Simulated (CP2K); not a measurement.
# Core excitations of 2-ethynylpyridine, part 2 of 3

Aim: the absorption lines of gas-phase 2-ethynylpyridine (C K edge), atom by atom, and how they depend on functional, basis and the core-level correction.

CP2K 2026.2; core excitations of 2-ethynylpyridine by linear-response TDDFT with core-valence separation.

So far. Step 2 (Geometry): The optimisation converged. Bond lengths (Å): C1–C2 1.214, C2–C3 1.432, C3–C4 1.409, C3–N8 1.356, C4–C5 1.393, C5–C6 1.396, C6–C7 1.399, C7–N8 1.341, C–H 1.069 to 1.093.

### 4. GW2X correction, C K edge

Level of this step: core excitations by linear-response TDDFT with core-valence separation, all-electron GAPW, PBEh(45%), GW2X correction of the core level (CP2K).

Changed: GW2X switched on. The orbitals of the earlier run with this functional and basis are copied in, so most of the SCF is skipped.

run.inp reads:

```
&GLOBAL
  PROJECT mol
  RUN_TYPE ENERGY
  PRINT_LEVEL LOW
  PREFERRED_DIAG_LIBRARY SCALAPACK
&END GLOBAL
&FORCE_EVAL
  &DFT
    BASIS_SET_FILE_NAME EMSL_BASIS_SETS
    POTENTIAL_FILE_NAME POTENTIAL
    AUTO_BASIS RI_XAS MEDIUM
    CHARGE 0
    &MGRID
      CUTOFF 300
      REL_CUTOFF 50
      NGRIDS 5
    &END MGRID
    &QS
      METHOD GAPW
    &END QS
    &POISSON
      PERIODIC NONE
      PSOLVER WAVELET
    &END POISSON
    &SCF
      SCF_GUESS RESTART
      EPS_SCF 1.0E-07
      MAX_SCF 60
    &END SCF
    &XC
      &XC_FUNCTIONAL
        &HYB_GGA_XC_PBEH
          _BETA 0.45
        &END HYB_GGA_XC_PBEH
      &END XC_FUNCTIONAL
      &HF
        FRACTION 0.45
        &MEMORY
          MAX_MEMORY 4800
        &END MEMORY
      &END HF
    &END XC
    &XAS_TDP
      &DONOR_STATES
        DEFINE_EXCITED BY_INDEX
        ATOM_LIST 1 2 3 4 5 6
        STATE_TYPES 1s 1s 1s 1s 1s 1s
        N_SEARCH 8
        LOCALIZE
      &END DONOR_STATES
      TAMM_DANCOFF T
      N_EXCITED 30
      GRID C 150 200
      &KERNEL
        RI_REGION 3
        &XC_FUNCTIONAL
          &HYB_GGA_XC_PBEH
            _BETA 0.45
          &END HYB_GGA_XC_PBEH
        &END XC_FUNCTIONAL
        &EXACT_EXCHANGE
          FRACTION 0.45
        &END EXACT_EXCHANGE
      &END KERNEL
      &GW2X
      &END GW2X
    &END XAS_TDP
    &LOCALIZE
    &END LOCALIZE
  &END DFT
  &SUBSYS
    &CELL
      ABC 16 16 16
      PERIODIC NONE
    &END CELL
    &TOPOLOGY
      &CENTER_COORDINATES
      &END CENTER_COORDINATES
    &END TOPOLOGY
    &COORD
      C     3.272574   -0.699290   -0.412241
      C     2.079331   -0.513988   -0.285740
      C     0.678194   -0.269591   -0.118092
      C     0.217403    1.037387    0.135234
      C    -1.149730    1.245426    0.302575
      C    -2.011046    0.150001    0.219476
      C    -1.459785   -1.110231   -0.036319
      N    -0.150162   -1.339977   -0.208124
      H     4.320272   -0.879585   -0.528624
      H     0.929941    1.858386    0.196632
      H    -1.534724    2.246512    0.496015
      H    -3.086753    0.264240    0.348109
      H    -2.105516   -1.989288   -0.108902
    &END COORD
    &KIND C
      BASIS_SET aug-cc-pVDZ
      POTENTIAL ALL
    &END KIND
    &KIND N
      BASIS_SET aug-cc-pVDZ
      POTENTIAL ALL
    &END KIND
    &KIND H
      BASIS_SET aug-cc-pVDZ
      POTENTIAL ALL
    &END KIND
  &END SUBSYS
&END FORCE_EVAL
```

The run is started by

```sh
$ OMP_NUM_THREADS=2 cp2k.psmp -i run.inp -o run.out
```

Numbers of over 12 decimals in the logs are rounded to 6 here.

Log:

```text
 [... SCF ...]
 Total energy:                                              -324.099017
 [...]
  # Start of calculations for donor state of type 1s for atom   4 of kind C
    The following localized MO(s) have been associated with the donor state(s)
    based on the overlap with the components of a minimal STO basis:
                                             Spin   MO index     overlap(sum)
                                                1          5          0.97502
    The next best overlap for spin 1 is 0.00000 for MO with index    1
    Mulliken population analysis retricted to the associated MO(s) yields:
                                                  Spin  MO index     charge
                                                     1         5      0.973
    - GW2X correction for donor MO with spin  1 and MO index    5:
                             iteration                convergence (eV)
                                     1                       11.097386
                                     2                        2.301078
                                     3                        0.036688
                                     4                        0.000008
      Final GW2X shift for this donor MO (eV):   5.670583
    Calculations done:
    First singlet XAS excitation energy (eV):                286.954880
    Ionization potentials for XPS (GW2X):                    292.326859
  # Start of calculations for donor state of type 1s for atom   6 of kind C
    The following localized MO(s) have been associated with the donor state(s)
    based on the overlap with the components of a minimal STO basis:
                                             Spin   MO index     overlap(sum)
                                                1          6          0.97932
    The next best overlap for spin 1 is 0.00000 for MO with index    1
    Mulliken population analysis retricted to the associated MO(s) yields:
                                                  Spin  MO index     charge
                                                     1         6      0.978
    - GW2X correction for donor MO with spin  1 and MO index    6:
                             iteration                convergence (eV)
[...]
Final GW2X shift for this donor MO (eV):   5.699659
    Calculations done:
    First singlet XAS excitation energy (eV):                286.915325
    Ionization potentials for XPS (GW2X):                    292.283123
  # Computing the RI 3-center Exchange integrals for batch    2(/   3) of 2 atoms of kind: C
  # Start of calculations for donor state of type 1s for atom   3 of kind C
    The following localized MO(s) have been associated with the donor state(s)
    based on the overlap with the components of a minimal STO basis:
                                             Spin   MO index     overlap(sum)
[...]
The following localized MO(s) have been associated with the donor state(s)
    based on the overlap with the components of a minimal STO basis:
                                             Spin   MO index     overlap(sum)
[...]
The next best overlap for spin 1 is 0.00000 for MO with index    1
    Mulliken population analysis retricted to the associated MO(s) yields:
                                                  Spin  MO index     charge
[...]
- GW2X correction for donor MO with spin  1 and MO index    4:
                             iteration                convergence (eV)
[...]
Final GW2X shift for this donor MO (eV):   5.833214
    Calculations done:
    First singlet XAS excitation energy (eV):                287.026833
    Ionization potentials for XPS (GW2X):                    292.716159
  # Computing the RI 3-center Exchange integrals for batch    3(/   3) of 2 atoms of kind: C
  # Start of calculations for donor state of type 1s for atom   1 of kind C
    The following localized MO(s) have been associated with the donor state(s)
    based on the overlap with the components of a minimal STO basis:
                                             Spin   MO index     overlap(sum)
[...]
The next best overlap for spin 1 is 0.00000 for MO with index    1
    Mulliken population analysis retricted to the associated MO(s) yields:
                                                  Spin  MO index     charge
[...]
- GW2X correction for donor MO with spin  1 and MO index    8:
                             iteration                convergence (eV)
[...]
Final GW2X shift for this donor MO (eV):   5.903981
    Calculations done:
    First singlet XAS excitation energy (eV):                287.223404
    Ionization potentials for XPS (GW2X):                    292.138161
  # Start of calculations for donor state of type 1s for atom   2 of kind C
    The following localized MO(s) have been associated with the donor state(s)
    based on the overlap with the components of a minimal STO basis:
                                             Spin   MO index     overlap(sum)
                                                1          7          0.98311
    The next best overlap for spin 1 is 0.00000 for MO with index    1
    Mulliken population analysis retricted to the associated MO(s) yields:
                                                  Spin  MO index     charge
                                                     1         7      0.982
    - GW2X correction for donor MO with spin  1 and MO index    7:
                             iteration                convergence (eV)
[...]
3                        0.031618
                                     4                        0.000006
      Final GW2X shift for this donor MO (eV):   5.812378
    Calculations done:
    First singlet XAS excitation energy (eV):                287.411210
    Ionization potentials for XPS (GW2X):                    292.142854
  !===========================================================================!
  !     End of TDDFPT driven X-rays absorption spectroscopy calculations      !
  !===========================================================================!
 ENERGY| Total FORCE_EVAL ( QS ) energy [hartree]           -322.383640
```

Wall time 76 s (2 threads of Arm Neoverse V1, shared host); peak memory 3.8 GiB.

The closing ENERGY line (-322.384 Ha) differs from the SCF total energy (-324.099 Ha); it is printed after the GW2X step and isn't used here.

Against PBEh(45%) in aug-cc-pVDZ, the leading lines move by +5.90 eV (C1, to 287.22), +5.81 eV (C2, to 287.41), +5.46 eV (C3, to 287.59), +5.67 eV (C4, to 286.95), +5.84 eV (C5, to 287.03) and +5.70 eV (C6, to 286.92).

```tsv
atom	GW2X shift (eV)	core ionisation energy (eV)	leading line (eV)	term value (eV)
C1	5.90	292.14	287.22	4.92
C2	5.81	292.14	287.41	4.73
C3	5.46	293.35	287.59	5.76
C4	5.67	292.33	286.95	5.38
C5	5.83	292.72	287.03	5.69
C6	5.70	292.28	286.92	5.36
```

### 5. Another functional, C K edge

Changed: functional from PBEh(45%) to PBE0.

run.inp reads:

```
&GLOBAL
  PROJECT mol
  RUN_TYPE ENERGY
  PRINT_LEVEL LOW
  PREFERRED_DIAG_LIBRARY SCALAPACK
&END GLOBAL
&FORCE_EVAL
  &DFT
    BASIS_SET_FILE_NAME EMSL_BASIS_SETS
    POTENTIAL_FILE_NAME POTENTIAL
    AUTO_BASIS RI_XAS MEDIUM
    CHARGE 0
    &MGRID
      CUTOFF 300
      REL_CUTOFF 50
      NGRIDS 5
    &END MGRID
    &QS
      METHOD GAPW
    &END QS
    &POISSON
      PERIODIC NONE
      PSOLVER WAVELET
    &END POISSON
    &SCF
      SCF_GUESS ATOMIC
      EPS_SCF 1.0E-07
      MAX_SCF 60
    &END SCF
    &XC
      &XC_FUNCTIONAL
        &HYB_GGA_XC_PBEH
        &END HYB_GGA_XC_PBEH
      &END XC_FUNCTIONAL
      &HF
        FRACTION 0.25
        &MEMORY
          MAX_MEMORY 4800
        &END MEMORY
      &END HF
    &END XC
    &XAS_TDP
      &DONOR_STATES
        DEFINE_EXCITED BY_INDEX
        ATOM_LIST 1 2 3 4 5 6
        STATE_TYPES 1s 1s 1s 1s 1s 1s
        N_SEARCH 8
        LOCALIZE
      &END DONOR_STATES
      TAMM_DANCOFF T
      N_EXCITED 30
      GRID C 150 200
      &KERNEL
        RI_REGION 3
        &XC_FUNCTIONAL
          &HYB_GGA_XC_PBEH
          &END HYB_GGA_XC_PBEH
        &END XC_FUNCTIONAL
        &EXACT_EXCHANGE
          FRACTION 0.25
        &END EXACT_EXCHANGE
      &END KERNEL
    &END XAS_TDP
    &LOCALIZE
    &END LOCALIZE
  &END DFT
  &SUBSYS
    &CELL
      ABC 16 16 16
      PERIODIC NONE
    &END CELL
    &TOPOLOGY
      &CENTER_COORDINATES
      &END CENTER_COORDINATES
    &END TOPOLOGY
    &COORD
      C     3.272574   -0.699290   -0.412241
      C     2.079331   -0.513988   -0.285740
      C     0.678194   -0.269591   -0.118092
      C     0.217403    1.037387    0.135234
      C    -1.149730    1.245426    0.302575
      C    -2.011046    0.150001    0.219476
      C    -1.459785   -1.110231   -0.036319
      N    -0.150162   -1.339977   -0.208124
      H     4.320272   -0.879585   -0.528624
      H     0.929941    1.858386    0.196632
      H    -1.534724    2.246512    0.496015
      H    -3.086753    0.264240    0.348109
      H    -2.105516   -1.989288   -0.108902
    &END COORD
    &KIND C
      BASIS_SET aug-cc-pVDZ
      POTENTIAL ALL
    &END KIND
    &KIND N
      BASIS_SET aug-cc-pVDZ
      POTENTIAL ALL
    &END KIND
    &KIND H
      BASIS_SET aug-cc-pVDZ
      POTENTIAL ALL
    &END KIND
  &END SUBSYS
&END FORCE_EVAL
```

Log:

```text
 [... SCF ...]
 Total energy:                                              -324.077066
 [...]
  # Start of calculations for donor state of type 1s for atom   4 of kind C
    The following localized MO(s) have been associated with the donor state(s)
    based on the overlap with the components of a minimal STO basis:
                                             Spin   MO index     overlap(sum)
                                                1          5          0.96969
[...]
Mulliken population analysis retricted to the associated MO(s) yields:
                                                  Spin  MO index     charge
                                                     1         7      0.978
    Calculations done:
    First singlet XAS excitation energy (eV):                275.493049
  !===========================================================================!
  !     End of TDDFPT driven X-rays absorption spectroscopy calculations      !
  !===========================================================================!
 ENERGY| Total FORCE_EVAL ( QS ) energy [hartree]           -324.077066
```

Run time: 3.1 min. Hardware: 2 threads; peak memory 3.5 GiB.

Against PBEh(45%) in aug-cc-pVDZ, the leading lines move by -5.92 eV (C1, to 275.40), -5.68 eV (C3, to 276.45), -5.66 eV (C4, to 275.62), -5.58 eV (C5, to 275.61) and -5.76 eV (C6, to 275.46); the strength of C1's goes from 0.0421 to 0.0274. For C2 the rule picks another line of the list in the two runs, so no shift is given. The next line of C1 over the strength cut lies 1.32 eV higher, against 0.89.

(Part 2 of 3 ends here.)

[Banner, clock and machine lines of the logs are left out without a mark of their own.]

[Logs are printed without paths, hosts, clocks, repeated set-up lines and the standing remarks that a program may print on its own settings, such as how far it seeks lower states.]

[Hosts, paths, dates, database ids (printed as entryN), source tags and the programs' standing remarks are cut or masked in the printed files.]
